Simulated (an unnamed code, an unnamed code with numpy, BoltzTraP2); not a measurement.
# Band extrema and thermoelectric coefficients of LiTlF2 (invented, alpha-NaFeO2 type), part 2 of 2

Aim: where do the bands of LiTlF2 (invented, alpha-NaFeO2 type) have their extrema, how heavy are electrons and holes, and what Seebeck coefficient follows?

unnamed code; DFT PBEsol, scalar-relativistic, plane waves, PAW.

So far. Step 6 (Band mesh and path): On this path the gap is indirect, 1.41 eV, with the valence top between H0 and L and the conduction bottom at F. The least direct gap is 1.99 eV. Step 9 (Curvature at the band edges): The refined gap is 1.406 eV, 32 meV under the value on the ground-state mesh, which misses an extremum. Spin–orbit coupling is left out, and with these heavy atoms it can move the edges and change the masses.

### 10. Transport from the interpolated bands

Boltzmann transport with one relaxation time: doping only moves the chemical potential, and τ drops out of the Seebeck and Hall coefficients.

This step: DFT PBEsol, scalar-relativistic, plane waves, PAW (unnamed code with numpy post-processing).

This step gave:

* hole density-of-states mass at 300 K: 5.64 m_e, all valleys
* electron density-of-states mass at 300 K: 0.784 m_e, all valleys; rough where light
* gap used: 1.406 eV

Rigid bands, constant relaxation time; rows that the mesh does not resolve are left out; y agrees with x. Transport, by row, the first 40 of 48 rows:

```csv
T (K),"doping (cm^-3, + holes)",mu - E_VBM (eV),S x (uV/K),S z (uV/K),sigma/tau x (1/(Ω m s)),sigma/tau z (1/(Ω m s)),kappa_e/tau x (W/(m K s)),kappa_e/tau z (W/(m K s)),S² sigma/tau x (W/(m K² s)),S² sigma/tau z (W/(m K² s)),"R_H, B along z (cm³/C)",Lorenz number (1e-8 V²/K²),conductivity mass (m_e),minority/majority carriers,mean S with tau ~ 1/DOS (uV/K)
300,-1.00e21,1.763,-36.5,-11.8,1.19e20,1.42e19,8.67e14,9.52e13,1.58e11,1.98e9,-0.00348,2.42,0.336,8.10e-31,-10.4
300,-3.00e20,1.583,-66.1,-54.2,3.67e19,6.58e18,2.57e14,4.35e13,1.60e11,1.93e10,-0.0116,2.33,0.317,2.90e-27,-37
300,-1.00e20,1.492,-113.3,-106.4,1.26e19,2.51e18,8.41e13,1.56e13,1.62e11,2.84e10,-0.0379,2.2,0.304,2.90e-25,-70.8
300,-3.00e19,1.433,-189,-184.9,3.94e18,7.99e17,2.44e13,4.66e12,1.41e11,2.73e10,-0.136,2.05,0.293,9.30e-24,-137.2
300,-1.00e19,1.396,-273.5,-270.3,1.33e18,2.72e17,7.97e12,1.53e12,9.96e10,1.98e10,-0.42,1.98,0.288,1.20e-22,-217.6
300,-3.00e18,1.362,-373.3,-370.5,4.02e17,8.20e16,2.37e12,4.57e11,5.60e10,1.13e10,-1.42,1.96,0.286,1.50e-21,-315.7
300,-1.00e18,1.332,-466.9,-464.1,1.34e17,2.74e16,7.88e11,1.52e11,2.93e10,5.90e9,-4.26,1.95,0.286,1.40e-20,-408.7
300,-1.00e17,1.272,-664.7,-662,1.34e16,2.74e15,7.87e10,1.52e10,5.94e9,1.20e9,-42.7,1.94,0.285,1.40e-18,-606.4
300,1.00e17,0.2099,873.2,877,3.16e15,1.29e15,1.41e10,6.03e9,2.41e9,9.92e8,47.9,1.5,1.11,1.40e-18,862.1
300,1.00e18,0.1503,674.8,678.6,3.16e16,1.29e16,1.41e11,6.03e10,1.44e10,5.94e9,4.79,1.5,1.11,1.40e-20,663.7
300,3.00e18,0.1219,580.1,583.9,9.49e16,3.87e16,4.23e11,1.81e11,3.19e10,1.32e10,1.6,1.5,1.11,1.60e-21,569
300,1.00e19,0.0905,476.4,480.2,3.16e17,1.29e17,1.41e12,6.05e11,7.18e10,2.98e10,0.478,1.5,1.11,1.40e-22,465.3
300,3.00e19,0.0613,381.8,385.7,9.48e17,3.87e17,4.27e12,1.83e12,1.38e11,5.76e10,0.159,1.51,1.11,1.50e-23,370.7
300,1.00e20,0.0276,278.4,282.4,3.15e18,1.29e18,1.45e13,6.23e12,2.44e11,1.03e11,0.0474,1.55,1.11,1.20e-24,267.3
300,3.00e20,-0.0088,185.3,189.6,9.36e18,3.86e18,4.62e13,1.99e13,3.21e11,1.39e11,0.0154,1.66,1.12,1.00e-25,174.1
300,1.00e21,-0.0707,92.4,97.8,3.00e19,1.27e19,1.76e14,7.72e13,2.56e11,1.22e11,0.00417,1.97,1.16,2.80e-27,78.9
600,-1.00e21,1.753,-70.7,-24.2,1.18e20,1.31e19,1.64e15,1.45e14,5.88e11,7.66e9,-0.00346,2.3,0.34,1.40e-15,-31.3
600,-3.00e20,1.568,-123.3,-96.7,3.65e19,6.04e18,4.88e14,6.41e13,5.55e11,5.66e10,-0.0117,2.19,0.321,1.60e-13,-74.1
600,-1.00e20,1.464,-192.6,-172.7,1.24e19,2.28e18,1.59e14,2.32e13,4.61e11,6.79e10,-0.0367,2.09,0.311,3.70e-12,-134.8
600,-3.00e19,1.383,-284.4,-267.3,3.78e18,7.16e17,4.70e13,7.09e12,3.06e11,5.11e10,-0.126,2.03,0.306,5.90e-11,-221.7
600,-1.00e19,1.32,-375.2,-359,1.27e18,2.42e17,1.56e13,2.37e12,1.79e11,3.12e10,-0.384,2.01,0.304,5.90e-10,-310.8
600,-3.00e18,1.256,-477.5,-461.6,3.82e17,7.29e16,4.66e12,7.13e11,8.70e10,1.55e10,-1.29,2,0.303,6.80e-9,-412.5
600,-1.00e18,1.198,-571.8,-556,1.27e17,2.44e16,1.55e12,2.38e11,4.16e10,7.53e9,-3.86,2,0.303,6.20e-8,-506.6
600,-1.00e17,1.079,-770,-754.3,1.27e16,2.44e15,1.55e11,2.38e10,7.55e9,1.39e9,-38.6,2,0.303,6.20e-6,-704.8
600,1.00e17,0.4594,938,946.6,2.96e15,1.26e15,2.61e10,1.22e10,2.60e9,1.13e9,41.6,1.49,1.18,6.20e-6,919
600,1.00e18,0.3404,739.6,748.2,2.96e16,1.26e16,2.57e11,1.21e11,1.62e10,7.08e9,4.16,1.48,1.18,6.20e-8,721.2
600,3.00e18,0.2835,645,653.5,8.87e16,3.79e16,7.71e11,3.63e11,3.69e10,1.62e10,1.39,1.48,1.18,6.90e-9,626.5
600,1.00e19,0.221,541.3,549.8,2.95e17,1.26e17,2.57e12,1.21e12,8.65e10,3.82e10,0.416,1.48,1.18,6.20e-10,522.8
600,3.00e19,0.1635,446.7,455.2,8.86e17,3.79e17,7.74e12,3.64e12,1.77e11,7.86e10,0.138,1.48,1.18,6.80e-11,428.1
600,1.00e20,0.0989,343.2,351.9,2.94e18,1.26e18,2.60e13,1.22e13,3.46e11,1.56e11,0.0412,1.5,1.18,5.80e-12,324.5
600,3.00e20,0.0353,249.4,258.4,8.74e18,3.78e18,7.97e13,3.76e13,5.44e11,2.52e11,0.0134,1.54,1.19,5.70e-13,230.1
600,1.00e21,-0.0516,150.1,160.1,2.81e19,1.25e19,2.81e14,1.34e14,6.33e11,3.20e11,0.00364,1.69,1.23,3.20e-14,129.1
900,-1.00e21,1.738,-100,-38.3,1.16e20,1.17e19,2.27e15,1.61e14,1.16e12,1.73e10,-0.00346,2.14,0.346,2.20e-10,-55.4
900,-3.00e20,1.541,-169.1,-126.1,3.61e19,5.33e18,6.93e14,6.70e13,1.03e12,8.47e10,-0.0117,2.08,0.327,9.20e-9,-109.3
900,-1.00e20,1.418,-248.4,-212,1.22e19,2.00e18,2.29e14,2.44e13,7.54e11,8.97e10,-0.0359,2.03,0.32,1.30e-7,-182.5
900,-3.00e19,1.311,-345.5,-311.8,3.69e18,6.24e17,6.86e13,7.54e12,4.41e11,6.07e10,-0.122,2.01,0.317,1.80e-6,-276.8
900,-1.00e19,1.221,-438.1,-405.2,1.24e18,2.11e17,2.28e13,2.54e12,2.37e11,3.46e10,-0.367,2,0.315,1.70e-5,-368.5
900,-3.00e18,1.126,-541,-508.3,3.71e17,6.35e16,6.90e12,7.86e11,1.09e11,1.64e10,-1.23,2.01,0.315,1.90e-4,-471.2
900,-1.00e18,1.041,-634.7,-601,1.24e17,2.12e16,2.45e12,3.27e11,4.99e10,7.67e9,-3.67,2.16,0.315,0.0017,-565.3
900,-1.00e17,0.8729,-766.6,-652.7,1.46e16,2.62e15,1.65e12,6.13e11,8.61e9,1.12e9,-30,13.6,-,0.13,-743.5
```

Mean of the diagonal. Seebeck coefficient against p-type doping:

```csv
p-type doping (cm^-3),300 K (μV/K),600 K (μV/K),900 K (μV/K)
1.0e17,874,941,361
1.0e18,676,742,769
3.0e18,581,648,685
1.0e19,478,544,582
3.0e19,383,450,488
1.0e20,280,346,384
3.0e20,187,252,290
1.0e21,94.2,154,189
```

The density of states has structure finer than the step of the table below, so its rows give means over 0.2 eV, whole bins alone (the curve runs from -1.5 to 2.9 eV). Peaks (eV: height): -0.84: 4.39.

Table of density of states by energy, zero at the valence-band maximum; means over each step:

energy (eV), density of states (states/eV/cell) and a bar:
```
     -1.4       0.20 ##
     -1.2       0.45 ####
     -1.0       1.44 #############
     -0.8       3.26 ##############################
     -0.6       1.62 ###############
     -0.4       1.43 #############
     -0.2       1.14 ##########
      0.0       0.38 ####
      0.2       0.00 
      0.4       0.00 
      0.6       0.00 
      0.8       0.00 
      1.0       0.00 
      1.2       0.00 
      1.4       0.03 
      1.6       0.16 #
      1.8       0.33 ###
      2.0       0.41 ####
      2.2       0.43 ####
      2.4       0.45 ####
      2.6       0.48 ####
      2.8       0.53 #####
```

Settings: bands on 18×18×18 points, 3226 star functions (5 a point), sums on 120×120×120; no shift of the gap.

The thermal density-of-states mass of electrons, 0.78 mₑ, agrees with 0.84 mₑ from the curvature and the valley count.

### 11. The same bands in BoltzTraP2

A public code on the same bands checks the own sums.

This step: DFT PBEsol, scalar-relativistic, plane waves, PAW; rigid bands, constant relaxation time (BoltzTraP2 26.3.1).

The run is started by

```
btp2 -vv -n 2 interpolate -m 5 -e -0.2 -E 0.2 boltztrap.boltztrap
btp2 -vv -n 2 integrate interpolation.bt2 300:1000:300
```

Wall time 12 s (2 threads of Intel Xeon Platinum 8259CL at 2.50GHz (Skylake/Cascade Lake), shared host); peak memory 1.4 GiB.

Resolved: 1.6 or more steps of the interpolation mesh to the thermal or Fermi wavevector, and some 400 points in the thermal shell; interpolated between the rows of .condtens and .halltens to the stated doping; y agrees with x. Transport, by row:

```csv
T (K),"doping (cm^-3, + holes)",mu - E_VBM (eV),S x (uV/K),S z (uV/K),sigma/tau x (1/(Ω m s)),sigma/tau z (1/(Ω m s)),kappa_e/tau x (W/(m K s)),kappa_e/tau z (W/(m K s)),"R_H xyz, B along z (cm³/C)",resolved by the mesh
300,-1.00e21,1.764,-40.3,-11.4,1.18e20,1.42e19,8.77e14,9.56e13,-0.00357,no
300,-3.00e20,1.583,-68.3,-53.7,3.55e19,6.56e18,2.67e14,4.33e13,-0.0121,no
300,-1.00e20,1.492,-112.7,-105.3,1.27e19,2.52e18,8.44e13,1.55e13,-0.0379,no
300,-3.00e19,1.433,-191.7,-187.6,3.95e18,7.97e17,2.35e13,4.55e12,-0.135,no
300,-1.00e19,1.396,-275.8,-273.8,1.31e18,2.66e17,8.03e12,1.51e12,-0.426,no
300,-1.00e18,1.332,-465.1,-467.6,1.34e17,2.67e16,8.30e11,1.49e11,-4.32,no
300,1.00e18,0.1507,674.2,677.4,3.13e16,1.28e16,1.42e11,6.07e10,4.84,yes
300,1.00e19,0.0908,475.9,479.2,3.13e17,1.28e17,1.42e12,6.11e11,0.483,yes
300,3.00e19,0.0616,381.3,384.7,9.39e17,3.85e17,4.29e12,1.84e12,0.161,yes
300,1.00e20,0.0277,278.1,281.7,3.12e18,1.28e18,1.46e13,6.28e12,0.0478,yes
300,3.00e20,-0.0089,185.3,189.3,9.31e18,3.84e18,4.63e13,1.99e13,0.0155,yes
300,1.00e21,-0.071,92.6,97.9,2.99e19,1.27e19,1.76e14,7.75e13,0.00418,yes
600,-1.00e21,1.753,-71.3,-24.3,1.18e20,1.31e19,1.64e15,1.45e14,-0.00347,yes
600,-3.00e20,1.568,-123.7,-96.6,3.64e19,6.03e18,4.87e14,6.42e13,-0.0117,yes
600,-1.00e20,1.464,-192.2,-172.5,1.24e19,2.28e18,1.59e14,2.31e13,-0.0367,no
600,-3.00e19,1.383,-284.2,-267.7,3.78e18,7.14e17,4.68e13,7.02e12,-0.126,yes
600,-1.00e19,1.32,-375.1,-359.7,1.27e18,2.41e17,1.55e13,2.34e12,-0.384,yes
600,-1.00e18,1.198,-571.6,-556.8,1.27e17,2.42e16,1.55e12,2.35e11,-3.87,yes
600,1.00e18,0.3404,739.7,748,2.95e16,1.26e16,2.57e11,1.21e11,4.18,yes
600,1.00e19,0.2211,541.3,549.7,2.94e17,1.26e17,2.58e12,1.21e12,0.418,yes
600,3.00e19,0.1636,446.7,455.1,8.83e17,3.78e17,7.75e12,3.65e12,0.139,yes
600,1.00e20,0.099,343.2,351.8,2.93e18,1.26e18,2.60e13,1.23e13,0.0413,yes
600,3.00e20,0.0353,249.5,258.4,8.72e18,3.77e18,7.98e13,3.77e13,0.0134,yes
600,1.00e21,-0.0518,150.3,160.3,2.81e19,1.24e19,2.81e14,1.34e14,0.00364,yes
900,-1.00e21,1.738,-100.1,-38.5,1.16e20,1.17e19,2.27e15,1.61e14,-0.00346,yes
900,-3.00e20,1.541,-169.1,-126,3.61e19,5.32e18,6.93e14,6.71e13,-0.0117,yes
900,-1.00e20,1.418,-248.2,-212,1.22e19,1.99e18,2.30e14,2.44e13,-0.036,yes
900,-3.00e19,1.31,-345.4,-311.9,3.69e18,6.23e17,6.86e13,7.51e12,-0.122,yes
900,-1.00e19,1.221,-438,-405.3,1.23e18,2.10e17,2.28e13,2.53e12,-0.367,yes
900,-1.00e18,1.041,-634.5,-601.2,1.24e17,2.12e16,2.44e12,3.22e11,-3.67,yes
900,1.00e18,0.5474,762,782.5,2.75e16,1.23e16,1.05e12,2.86e11,3.43,yes
900,1.00e19,0.3687,578.8,590.1,2.73e17,1.22e17,3.33e12,1.63e12,0.362,yes
900,3.00e19,0.2829,484.3,495.5,8.17e17,3.67e17,9.80e12,4.85e12,0.12,yes
900,1.00e20,0.1874,380.7,392,2.72e18,1.22e18,3.27e13,1.62e13,0.0358,yes
900,3.00e20,0.0962,286.6,298,8.07e18,3.65e18,9.89e13,4.91e13,0.0116,yes
900,1.00e21,-0.0186,185.1,197,2.60e19,1.20e19,3.35e14,1.67e14,0.00316,yes
```

Where its mesh resolves the carriers it lies within 1 µV/K of the own sums, in the mean over directions.

### 12. Outcome

```yaml
gap: 1.406 eV, indirect
valence_band_maximum: k = (0.09, 0.44, -0.19)
conduction_band_minimum: F
electron_masses_m: 0.118, 0.604, 0.938
electron_valleys: 3
hole_masses_m: 0.501, 1.17, 55.8
hole_valleys: 12
seebeck_coefficient_at_300_k_n_type_1e19_cm_minus3_x_y_z: -274, -274, -270 µV/K
seebeck_coefficient_at_300_k_p_type_1e19_cm_minus3_x_y_z: 476, 476, 480 µV/K
```

LiTlF2 (invented, alpha-NaFeO2 type) has an indirect gap of 1.41 eV at this level, from k = (0.09, 0.44, -0.19) to F, with conductivity masses of 0.27 mₑ (from the curvature) for electrons and 1.1 mₑ for holes. The conduction valley is strongly anisotropic: its heaviest mass is 7.9 times its lightest. At 1e20 cm⁻³ and 300 K the power factor over τ is larger for holes, by a factor of 1.7; equal relaxation times are assumed, which favours heavy bands. At low doping and high temperature, carriers excited across this gap cut the Seebeck coefficient and raise the Lorenz number. BoltzTraP2 and the finer own interpolation differ by 0 µV/K in the median over 29 shared points, 1 at most. Between 1e17 and 1e18 cm⁻³ the Seebeck coefficient of holes falls by 198 µV/K, the (k/e) ln 10 = 198 µV/K a decade of a non-degenerate gas. At 300 K and 1e18 cm⁻³ the holes give a Lorenz number of 1.50e-8 V²/K², against 1.86e-8 for one parabolic band: bands that are flat along one direction or narrow against kT pull it down (1.49e-8 in two dimensions). Semilocal functionals usually give gaps that are too small, and light masses that are too light along with them. Spin–orbit coupling is left out, which can shift and split bands of the heavier elements. The structure was built on a prototype and is not known to exist; its stability against other structures was not tested. A valley off the symmetry points is so flat that its masses mean little at room temperature. Heavy hole masses rest on level differences of a few meV, which the changing plane-wave count disturbs at this cutoff; they can be off by a quarter.

[Launcher and loader lines and one remark on files are left out of these logs.]

[Logs are printed without paths, hosts, clocks, repeated set-up lines and the standing remarks that a program may print on its own settings, such as how far it seeks lower states.]

[Hosts, paths, dates, database ids (printed as entryN), source tags and the programs' standing remarks are cut or masked in the printed files.]
